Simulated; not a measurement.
# From LDA to G0W0: Si2As4W (MoSi2N4-type monolayer)

Aim: the quasiparticle gap of Si2As4W (MoSi2N4-type monolayer), starting from LDA.

Method: LDA, then G0W0 on it, plane waves, PAW.

**1. Starting point**

The cell holds 7 atoms: 1 W, 4 As and 2 Si. Cell: a = 3.797 Å, b = 3.797 Å, c = 45.900 Å, α = 90.0°, β = 90.0°, γ = 120.0°. Vacuum lies along c.

The start is a generated structure, not a measured one. Spin-orbit coupling is left out unless a step names it. The Coulomb interaction is cut off across the vacuum.

The logs state that the PAW files were generated under PBE.

**2. Relaxing the structure**

The structure is relaxed first.

This step: DFT, LDA, plane waves, PAW; PAW set soft_1.

File input.yaml:

```yaml
crystal:
  lattice:
    - [3.7970499, 0.0, 0.0]
    - [-1.89852495, 3.2883416728, 0.0]
    - [0.0, 0.0, 45.9]
  atoms:
    - { symbol: W, position: [0.0, 0.0, 0.5] }
    - { symbol: As, position: [0.3333333333, 0.6666666667, 0.5390766797] }
    - { symbol: As, position: [0.3333333333, 0.6666666667, 0.4609233203] }
    - { symbol: Si, position: [0.3333333333, 0.6666666667, 0.5886365926] }
    - { symbol: Si, position: [0.3333333333, 0.6666666667, 0.4113634074] }
    - { symbol: As, position: [0.6666666667, 0.3333333333, 0.6018682308] }
    - { symbol: As, position: [0.6666666667, 0.3333333333, 0.3981317692] }
  periodic: [true, true, false]
kpoints:
  mp_grid: { grid: [6, 6, 1] }
hamiltonian:
  xc: lda
  pseudopotentials: { kind: paw, paw: { folder: soft_1 }, xc_functional: pbe }
scf:
  occupations: { method: fermi_dirac, width: 0.02 }
relax:
  f_tol: 0.01
  max_steps: 100
  cell: {}
```

Run with:

```
dft run input.yaml --threads 4 --pin off --max-ram 17510MiB --backend cpu --events-out ev --progress --plain --runs-dir out
```

Numbers of over 12 decimals in the logs are rounded to 6 here.

What it wrote:

```text
Engine: dft, aarch64-unknown-linux-gnu
Pseudopotentials: kind: paw
Pseudopotential: W, paw, valence charge 14, recommended cutoff 420 eV (normal), soft_1/W.paw
Pseudopotential: As, paw, valence charge 15, recommended cutoff 420 eV (normal), soft_1/As.paw
Pseudopotential: Si, paw, valence charge 4, recommended cutoff 420 eV (normal), soft_1/Si.paw
Functional definition: SPW92
  exchange = slater_x
  correlation = pw_c
Crystal: 7 atoms, lattice volume = 573.107 Å³
Basis set: ecut = 420 eV, 11205 PW (Γ)
Bands: 50, of which v1, the nominal top of the filled ones, is band 41 counted from 1 (40 counted from 0)
Symmetry: 12 space group operations
Space group: P-6m2 (ITA 187), of the structure as read, at distance tolerance 8.3e-5 Å
k-points: 7 of 36 (time reversal used)
Non-local potential: W, projectors of the file, l = 0: 3, l = 1: 2, l = 2: 2, l = 3: 1
Non-local potential: As, projectors of the file, l = 0: 2, l = 1: 2, l = 2: 3, l = 3: 1
Non-local potential: Si, projectors of the file, l = 0: 2, l = 1: 2, l = 2: 1
PAW form: soft (Blöchl's): semilocal exchange-correlation on the pseudo side does not see the compensation charge
PAW frozen core: W, regenerated for the run's functional, and the local potential with it (the file was generated under x = pbe(κ = 0.804, μ = 0.219515), c = pbe(β = 0.066725))
PAW frozen core: As, regenerated for the run's functional, and the local potential with it (the file was generated under x = pbe(κ = 0.804, μ = 0.219515), c = pbe(β = 0.066725))
PAW frozen core: Si, regenerated for the run's functional, and the local potential with it (the file was generated under x = pbe(κ = 0.804, μ = 0.219515), c = pbe(β = 0.066725))
PAW one-centre angular grid: W, 590 points (default); XC on 64 Gauss nodes
PAW one-centre angular grid: As, 590 points (default); XC on 64 Gauss nodes
PAW one-centre angular grid: Si, 110 points (default); XC on 64 Gauss nodes
Initial density: superposition of atomic densities (neutral atoms: chi_scale 0, normalization atom)
Initial wavefunctions: pseudopotential atomic-orbital guess
Functional: x = slater, c = lda
SCF iter   1: F=—  HF=-30440.098687 eV  |F-HF|=—  |Δ(HF+E_count)|=         —  Δρ=2.04e-2  dr2=3.89e0  ethr=3.10e-3  ⟨swp⟩=12.7  Hψ=1898  notcnv=0  defer=1
preconditioner: auto → LDOS  [insulator: Δε(μ)=0.081 eV  Ē_g=7.892 eV  σ=0.020 eV  W_gap=0.75  n_scr=70 (ndim 8)  ℏωp=9.0 eV  f_vac=0.707  D(μ)=1.75/eV (n_scr^D=10)  ε∞_Penn≈2.3  β→1.0]
SCF iter   2: F=—  HF=-30439.577550 eV  |F-HF|=—  |Δ(HF+E_count)|=   5.21e-1  Δρ=1.38e-2  dr2=2.78e0  ethr=3.10e-3  ⟨swp⟩=4.0  Hψ=857  notcnv=0  defer=15
SCF iter   3: F=—  HF=-30439.203764 eV  |F-HF|=—  |Δ(HF+E_count)|=   3.74e-1  Δρ=4.66e-3  dr2=3.47e-1  ethr=3.10e-3  ⟨swp⟩=3.7  Hψ=612  notcnv=0  defer=15
SCF iter   4: F=—  HF=-30439.144986 eV  |F-HF|=—  |Δ(HF+E_count)|=   5.88e-2  Δρ=1.19e-3  dr2=2.88e-2  ethr=4.23e-4  ⟨swp⟩=3.6  Hψ=620  notcnv=0  defer=17
SCF iter   5: F=—  HF=-30439.138942 eV  |F-HF|=—  |Δ(HF+E_count)|=   6.04e-3  Δρ=4.93e-4  dr2=3.56e-3  ethr=3.51e-5  ⟨swp⟩=3.1  Hψ=588  notcnv=0  defer=17
SCF iter   6: F=—  HF=-30439.138564 eV  |F-HF|=—  |Δ(HF+E_count)|=   3.78e-4  Δρ=1.38e-4  dr2=2.14e-4  ethr=4.35e-6  ⟨swp⟩=3.1  Hψ=604  notcnv=0  defer=17
SCF iter   7: F=—  HF=-30439.138566 eV  |F-HF|=—  |Δ(HF+E_count)|=   1.52e-6  Δρ=4.82e-5  dr2=1.08e-4  ethr=2.62e-7  ⟨swp⟩=3.0  Hψ=677  notcnv=0  defer=17
SCF iter   8: F=—  HF=-30439.138571 eV  |F-HF|=—  |Δ(HF+E_count)|=   5.16e-6  Δρ=2.90e-5  dr2=1.02e-5  ethr=1.32e-7  ⟨swp⟩=2.0  Hψ=380  notcnv=0  defer=17
SCF iter   9: F=—  HF=-30439.138625 eV  |F-HF|=—  |Δ(HF+E_count)|=   5.39e-5  Δρ=1.05e-5  dr2=1.55e-6  ethr=1.24e-8  ⟨swp⟩=3.7  Hψ=682  notcnv=0  defer=17
SCF iter  10: F=—  HF=-30439.138625 eV  |F-HF|=—  |Δ(HF+E_count)|=   3.36e-7  Δρ=3.24e-6  dr2=2.12e-7  ethr=1.89e-9  ⟨swp⟩=3.7  Hψ=702  notcnv=0  defer=17
SCF iter  11: F=-30439.138625 eV  HF=-30439.138625 eV  |F-HF|=2.13e-8  |Δ(HF+E_count)|=   3.19e-8  Δρ=9.03e-7  dr2=2.75e-8  ethr=1.22e-10  ⟨swp⟩=6.3  Hψ=1397  notcnv=0
SCF 1 converged in 11 iterations: F = -30439.138625 eV  dr2 = 2.75e-8
  greatest PAW one-centre occupation: 0.999 electrons in one spin orbital (limit 2), on the As atom at site 2 (counted from 0), in its partial waves of l = 2
relax step   1: F+E_penalty+E_count = -30439.13862498 eV  Δ(F+E_penalty+E_count) = +0.000e0 eV  max|allowed force component| = 4.455e0 eV/Å  Δτ_max = 0.0000 Å  P = -11.057 N/m  Ω = 573.107 Å³  fix = [c, alpha, beta]  reactions: c -0.000 N/m  (11 SCF iters, dr2 threshold 1.00e-7 eV, accepted)
[... from here on, the SCF cycles and remarks between the steps are left out ...]
relax step   2: F+E_penalty+E_count = -30441.20795033 eV  Δ(F+E_penalty+E_count) = -2.069e0 eV  max|allowed force component| = 2.194e0 eV/Å  Δτ_max = 0.1947 Å  P = -11.319 N/m  Ω = 562.558 Å³  energy of the carried Pulay correction = +4.619e-4 eV  fix = [c, alpha, beta]  reactions: c -0.000 N/m  (9 SCF iters, dr2 threshold 7.00e-7 eV, accepted)
relax step   3: F+E_penalty+E_count = -30442.46331184 eV  Δ(F+E_penalty+E_count) = -1.255e0 eV  max|allowed force component| = 9.027e-1 eV/Å  Δτ_max = 0.1960 Å  P = -7.376 N/m  Ω = 531.849 Å³  energy of the carried Pulay correction = +1.857e-3 eV  fix = [c, alpha, beta]  reactions: c -0.000 N/m  (9 SCF iters, dr2 threshold 7.00e-7 eV, accepted)
relax step   4: F+E_penalty+E_count = -30442.71694515 eV  Δ(F+E_penalty+E_count) = -2.536e-1 eV  max|allowed force component| = 2.022e-1 eV/Å  Δτ_max = 0.0809 Å  P = -0.739 N/m  Ω = 502.864 Å³  energy of the carried Pulay correction = +3.247e-3 eV  fix = [c, alpha, beta]  reactions: c -0.000 N/m  (8 SCF iters, dr2 threshold 7.00e-7 eV, accepted)
relax step   5: F+E_penalty+E_count = -30442.72393504 eV  Δ(F+E_penalty+E_count) = -6.990e-3 eV  max|allowed force component| = 9.762e-2 eV/Å  Δτ_max = 0.0414 Å  P = +0.405 N/m  Ω = 501.159 Å³  energy of the carried Pulay correction = +3.331e-3 eV  fix = [c, alpha, beta]  reactions: c +0.000 N/m  (7 SCF iters, dr2 threshold 7.00e-7 eV, accepted)
relax step   6: F+E_penalty+E_count = -30442.72482346 eV  Δ(F+E_penalty+E_count) = -8.884e-4 eV  max|allowed force component| = 1.744e-2 eV/Å  Δτ_max = 0.0121 Å  P = +0.044 N/m  Ω = 501.153 Å³  energy of the carried Pulay correction = +3.331e-3 eV  fix = [c, alpha, beta]  reactions: c +0.000 N/m  (6 SCF iters, dr2 threshold 5.96e-7 eV, accepted)
relax step   7: F+E_penalty+E_count = -30442.72485484 eV  Δ(F+E_penalty+E_count) = -3.137e-5 eV  max|allowed force component| = 1.593e-3 eV/Å  Δτ_max = 0.0022 Å  P = +0.010 N/m  Ω = 501.400 Å³  energy of the carried Pulay correction = +3.319e-3 eV  fix = [c, alpha, beta]  reactions: c +0.000 N/m  (6 SCF iters, dr2 threshold 1.90e-8 eV, accepted)
relax step   8: F+E_penalty+E_count = -30442.72234790 eV  Δ(F+E_penalty+E_count) = +2.507e-3 eV  max|allowed force component| = 1.554e-3 eV/Å  Δτ_max = 0.0000 Å  P = -0.007 N/m  Ω = 501.400 Å³  fix = [c, alpha, beta]  reactions: c -0.000 N/m  stress off target by 7.23e-3 N/m on what of the cell is left free  SCF on the basis re-selected at this cell (its energy is not comparable with the rows above)  (7 SCF iters)
basis re-selected at this cell: Δ(F+E_penalty+E_count) = +2.507e-3 eV, ΔP = -0.017 N/m vs the last step (what re-selecting the basis moved, of the pressure what is left beyond the Pulay correction that the steps carried, after the strain that the cell walked since its last selection, with what the two solves' SCF thresholds leave and, on support functions, any second-order correction that the steps lacked; it is no measure of the basis error at this ecutwfc). The dense FFT grid was sized anew with the basis: this SCF ran on 24×24×320 points, the steps before it on 27×27×320, so part of this shift can come from that change (see relax.cell in the input reference). [rest of the remark cut]
SCF converged after 7 iterations
Free energy (F): -30442.722348 eV
Harris-Foulkes:  -30442.722348 eV  (|F-HF|=3.17e-10)
Internal energy: -30442.722348 eV  (E = F + TS)
E sigma→0 (E₀):  -30442.722348 eV
Entropy (-TS):   -0.000000 eV (-0.000 meV/atom)
Fermi energy:    -4.625447 eV
--- Per-component energies (eV) ---
  E_band       = -2388.013912
  E_kinetic    = 901.799026
  E_local      = -434526.001088  (includes V_loc(G=0)·N_el)
  E_nonlocal   = -1528.786978
  E_hartree    = 217018.660393
  E_xc         = -660.768170
  E_vxc        = -626.254271  (∫ρ·V_xc dr)
  E_paw        = -17024.580793  (= ΣΔE_a)
  E_vpaw       = -646.091352  (= ΣTr[D̂ρ^β])
  E_aug_tail   = 0.000184  (compensation charges beyond the density's cutoff)
  E_ewald      = 205368.202252
  E_core_change = 8.752827  (= ΣΔE_core)
  E_smearing   = -0.000000  (= −TS)
  E_closure    = 0.000000  (closes the sum)
  Σ components = -30442.722348   (vs F -30442.722348, Δ=0.00e0)
--- Forces (eV/Å), atoms counted from 1 ---
  atom   1  W      0.00000000     0.00000000     0.00000000
  atom   2  As     0.00000000    -0.00000000     0.00020416
  atom   3  As     0.00000000    -0.00000000    -0.00020416
  atom   4  Si     0.00000000     0.00000000    -0.00155354
  atom   5  Si    -0.00000000     0.00000000     0.00155354
  atom   6  As    -0.00000000     0.00000000     0.00073786
  atom   7  As    -0.00000000     0.00000000    -0.00073786
  max |Σ_I F_I| component: 3.95e-17 eV/Å
--- 2D stress c σ (N/m, compression-positive) ---
       -0.007227       0.000000       0.000000
        0.000000      -0.007227       0.000000
        0.000000       0.000000       0.000000
  P = ½ c Tr σ = -0.0072 N/m
--- Relaxed structure (7 steps of the walk, 7 accepted, 1 SCFs on fresh bases) ---
  F+E_penalty+E_count = -30442.72234790 eV   max|allowed force component| = 1.554e-3 eV/Å   (the final SCF, on the basis selected at the relaxed cell)
  cell:  # Å, volume = 501.3997 Å³
    - [3.551570, 0.0, 0.0]
    - [-1.775785, 3.075750, 0.0]
    - [0.0, 0.0, 45.9]
  atoms:
    - { symbol: W, position: [-4.758098676895717e-17, -5.286776307823465e-17, 0.500000] }
    - { symbol: As, position: [0.333333, 0.666667, 0.532183] }
    - { symbol: As, position: [0.333333, 0.666667, 0.467817] }
    - { symbol: Si, position: [0.333333, 0.666667, 0.582664] }
    - { symbol: Si, position: [0.333333, 0.666667, 0.417336] }
    - { symbol: As, position: [0.666667, 0.333333, 0.606648] }
    - { symbol: As, position: [0.666667, 0.333333, 0.393352] }
```

Elapsed: 38 s, on 4 threads of Arm Neoverse V1, shared host; peak memory 0.95 GiB.

Step by step:

| step | energy less that of the first step (eV) | largest force component (eV/Å) | volume (Å³) |
| --- | --- | --- | --- |
| 1 | 0.0000 | 4.4550 | 573.11 |
| 2 | -2.0693 | 2.1943 | 562.56 |
| 3 | -3.3247 | 0.9027 | 531.85 |
| 4 | -3.5783 | 0.2022 | 502.86 |
| 5 | -3.5853 | 0.0976 | 501.16 |
| 6 | -3.5862 | 0.0174 | 501.15 |
| 7 | -3.5862 | 0.0016 | 501.40 |
| 8* | -3.5837 | 0.0016 | 501.40 |

Relaxation steps marked * repeat the geometry before them on a plane-wave basis chosen anew for their cell, so energy and pressure can jump there.

The run keeps the 12 symmetry operations that it works with, so distortions that break them were not tested.

| cell as run | before | after | change |
| --- | --- | --- | --- |
| a (Å) | 3.797 | 3.552 | -6.5 % |
| b (Å) | 3.797 | 3.552 | -6.5 % |

The atoms that moved most (Å, along periodic axes as changes of fractional coordinates times the final cell, across vacuum about the mean position):

| atom | dx | dy | dz | length |
| --- | --- | --- | --- | --- |
| As2 | 0.000 | 0.000 | -0.316 | 0.316 |
| As3 | 0.000 | 0.000 | 0.316 | 0.316 |
| Si4 | 0.000 | 0.000 | -0.274 | 0.274 |
| Si5 | 0.000 | 0.000 | 0.274 | 0.274 |
| As7 | 0.000 | 0.000 | -0.219 | 0.219 |
| As6 | 0.000 | 0.000 | 0.219 | 0.219 |

Final coordinates:

```cif
data_structure
_symmetry_space_group_name_H-M 'P 1'
_symmetry_Int_Tables_number 1
_cell_length_a 3.5516
_cell_length_b 3.5516
_cell_length_c 45.9000
_cell_angle_alpha 90.000
_cell_angle_beta 90.000
_cell_angle_gamma 120.000
_cell_volume 501.40
loop_
_atom_site_label
_atom_site_type_symbol
_atom_site_fract_x
_atom_site_fract_y
_atom_site_fract_z
_atom_site_occupancy
W1 W 0.00000 0.00000 0.50000 1
As2 As 0.33333 0.66667 0.53218 1
As3 As 0.33333 0.66667 0.46782 1
Si4 Si 0.33333 0.66667 0.58266 1
Si5 Si 0.33333 0.66667 0.41734 1
As6 As 0.66667 0.33333 0.60665 1
As7 As 0.66667 0.33333 0.39335 1
```

**3. Bands along the symmetry lines**

Levels along a band path and on the mesh show where this functional puts the band edges.

The cell differs from the one that the last finished run ended in (c 45.900 → 42.800 Å).

File input.yaml:

```yaml
crystal:
  lattice:
    - [3.5515699494, 0.0, 0.0]
    - [-1.7757849747, 3.0757497995, 0.0]
    - [0.0, 0.0, 42.8]
  atoms:
    - { symbol: W, position: [0.0, 0.0, 0.5] }
    - { symbol: As, position: [0.3333333333, 0.6666666667, 0.5345136757] }
    - { symbol: As, position: [0.3333333333, 0.6666666667, 0.4654863243] }
    - { symbol: Si, position: [0.3333333333, 0.6666666667, 0.5886517272] }
    - { symbol: Si, position: [0.3333333333, 0.6666666667, 0.4113482728] }
    - { symbol: As, position: [0.6666666667, 0.3333333333, 0.6143724848] }
    - { symbol: As, position: [0.6666666667, 0.3333333333, 0.3856275152] }
  periodic: [true, true, false]
kpoints:
  mp_grid: { grid: [6, 6, 1] }
  band_path:
    path:
      - [0, 0, 0]
      - [0.5, 0, 0]
      - [0.3333333333333, 0.3333333333333, 0]
      - [0, 0, 0]
    npoints: 10
hamiltonian:
  xc: lda
  pseudopotentials: { kind: paw, paw: { folder: soft_1 }, xc_functional: pbe }
scf:
  occupations: { method: fermi_dirac, width: 0.02 }
  n_extra_bands: 6
output:
  eigenvalues: true
  forces: true
  stress: true
  write_density: true
  write_potential: true
  elf: true
  volumetric_format: npy
```

What it wrote:

```text
[...]
Crystal: 7 atoms, lattice volume = 467.536 Å³
Basis set: ecut = 420 eV, 9017 PW (Γ)
Bands: 47, of which v1, the nominal top of the filled ones, is band 41 counted from 1 (40 counted from 0)
Symmetry: 12 space group operations
[...]
k-points: 7 of 36 (time reversal used)
[...]
SCF iter   1: F=—  HF=-30443.667260 eV  |F-HF|=—  |Δ(HF+E_count)|=         —  Δρ=2.19e-2  dr2=3.68e0  ethr=3.10e-3  ⟨swp⟩=12.7  Hψ=1851  notcnv=0
[...]
SCF iter  10: F=-30442.722323 eV  HF=-30442.722323 eV  |F-HF|=1.98e-9  |Δ(HF+E_count)|=   7.14e-8  Δρ=1.77e-6  dr2=3.61e-8  ethr=1.22e-10  ⟨swp⟩=25.4  Hψ=3731  notcnv=0
SCF 1 converged in 10 iterations: F = -30442.722323 eV  dr2 = 3.61e-8
[...]
NSCF: frozen V_eff on 31 k-points
WARN: The output density's exchange-correlation potential varies sharply where the density is thin. Do not read a vacuum level from v_tot or v_xc, or from such a field of the output density. On a cell that repeats whose density bears no net charge and no dipole along the vacuum's axis use v_es (v_loc + v_h of the components); under efield.dipole_correction with no amplitude use v_es + v_field, which holds any externa [...]
SCF converged after 10 iterations
Free energy (F): -30442.722323 eV
[...]
Internal energy: -30442.722323 eV  (E = F + TS)
E sigma→0 (E₀):  -30442.722323 eV
Entropy (-TS):   -0.000000 eV (-0.000 meV/atom)
Fermi energy:    -4.626068 eV
[...]
--- Forces (eV/Å), atoms counted from 1 ---
  atom   1  W      0.00000000     0.00000000     0.00000000
  atom   2  As     0.00000000    -0.00000000     0.00017549
  atom   3  As     0.00000000    -0.00000000    -0.00017549
  atom   4  Si     0.00000000     0.00000000    -0.00160875
  atom   5  Si    -0.00000000     0.00000000     0.00160875
  atom   6  As    -0.00000000     0.00000000     0.00043752
  atom   7  As    -0.00000000     0.00000000    -0.00043752
  max |Σ_I F_I| component: 5.54e-17 eV/Å
--- 2D stress c σ (N/m, compression-positive) ---
       -0.007184       0.000000       0.000000
        0.000000      -0.007184       0.000000
        0.000000       0.000000       0.000000
  P = ½ c Tr σ = -0.0072 N/m
--- Band table (eV; the first three rows and the last of 7) ---
  k-point 0: bands = [... 37 lower, -5.7096, -5.6639, -5.6639, -5.2578, -2.4191, -2.4075, -2.1876, -2.1876, ... 2 higher]
  k-point 1: bands = [... 37 lower, -6.3586, -6.2444, -6.0934, -5.4426, -3.0928, -2.9525, -2.1158, -2.1080, ... 2 higher]
  k-point 2: bands = [... 37 lower, -7.0181, -6.4216, -6.3120, -5.9974, -3.6856, -3.4977, -3.3413, -2.8689, ... 2 higher]
  k-point 6: bands = [... 37 lower, -7.1699, -6.9768, -6.9067, -4.8774, -4.3747, -3.8128, -2.9287, -2.7032, ... 2 higher]
```

It took 15 s on 4 threads; peak memory 1 GiB; 59 s of CPU time.

Reading the cycles: dr2 is the Hartree energy of the density residual (eV), the measure of convergence; HF is the Harris–Foulkes estimate of the energy, which meets the free energy F at convergence.

Numbers from this step:

```yaml
filled_bands: 41
gap: 0.5027 eV
valence_top_at: K
conduction_bottom_at: K
least_direct_gap: 0.5027 eV
cell_height: 42.80 Å
thickness_between_outer_atoms: 9.790 Å
ionisation_potential_top_face: 4.877 eV
electron_affinity_top_face: 4.375 eV
```

Over mesh and path the gap is 0.503 eV, direct, at k = (0.333, 0.333, 0.000). The program's warnings for this run: xc potential rough in thin density.

The electronic bands at the labelled points (eV, zero at the top of the highest nominally filled band):

| point | band 38 | band 39 | band 40 | band 41 | band 42 | band 43 | band 44 | band 45 |
| --- | --- | --- | --- | --- | --- | --- | --- | --- |
| Γ | -0.83 | -0.79 | -0.79 | -0.38 | 2.46 | 2.47 | 2.69 | 2.69 |
| halfway | -1.79 | -1.76 | -1.43 | -0.91 | 1.51 | 1.66 | 1.99 | 2.40 |
| M | -2.44 | -1.53 | -1.17 | -0.86 | 1.23 | 1.26 | 1.34 | 1.41 |
| halfway | -2.53 | -2.28 | -1.61 | -0.41 | 0.85 | 1.24 | 1.58 | 2.42 |
| K | -2.29 | -2.10 | -2.03 | 0.00 | 0.50 | 1.06 | 1.95 | 2.17 |
| halfway | -2.14 | -1.97 | -1.28 | -0.96 | 1.58 | 1.81 | 2.26 | 2.78 |
| Γ | -0.83 | -0.79 | -0.79 | -0.38 | 2.46 | 2.47 | 2.69 | 2.69 |

Electrostatic potential energy in the ca plane at fractional y = 0.667, with atoms of As and Si within 0.2 Å of it. With pseudopotentials it is smooth inside the atoms' cores, unlike the true potential.

Ten even steps from '0' (-40 eV) to '9' (0 eV), each cell a mean:
```
99999999987788999999988666889999998887789999
99999999986688999999987656789999999876689999
99999999988788889998888777888899988887889999
99999999998875578875557888755578865578899999
99999999998720016746755887557647610027899999
99999999998504505659994787499946505405899999
99999999998601105648974787489846502106899999
99999999998751147854446888644468741257899999
99999999988877788987778777877789887778899999
```
Columns run along c (16.0 Å, from fractional 0.30 to 0.67 of the cell; values clipped at the 3rd and 97th percentile), rows up along a (3.6 Å). Atoms in or near the plane, at fractional coordinates: As at (0.53, 0.33), As at (0.47, 0.33), Si at (0.59, 0.33), Si at (0.41, 0.33).

ELF in the ca plane at fractional y = 0.667, with atoms of As and Si within 0.2 Å of it. It is the smooth field of the valence electrons, not physical close to the nuclei.

Ten even steps from '0' (0.00) to '9' (0.90), each cell a mean:
```
00000246776666421123432222234311124666677642
00000257776655310012221222122210013556677742
00000135666677632235653222356532236776666531
00000012345788765666776324677666567887543210
00000000013665469864356424653478964566310000
00000000012434469961025324520169965434200000
00000000012544469962135424531269964444210000
00000001124787667766676424676667766786421100
00000023556788753456775323577654357887655320
```
Columns run along c (16.0 Å, from fractional 0.30 to 0.67 of the cell), rows up along a (3.6 Å). Atoms in or near the plane, at fractional coordinates: As at (0.53, 0.33), As at (0.47, 0.33), Si at (0.59, 0.33), Si at (0.41, 0.33).

(Part 1 of 2 ends here.)

[Paths, hosts, dates, memory and timing lines, banners, echoed tables and standing remarks are left out of the program output.]

[Logs are printed without paths, hosts, clocks, repeated set-up lines and the standing remarks that a program may print on its own settings, such as how far it seeks lower states.]

[Runs of the session that timed out or met a known fault of the program may be left out.]

[Cells called generated may have been cut or substituted from an entry of the Crystallography Open Database or the Materials Project.]

[Hosts, paths, dates, database ids (printed as entryN), source tags and the programs' standing remarks are cut or masked in the printed files.]
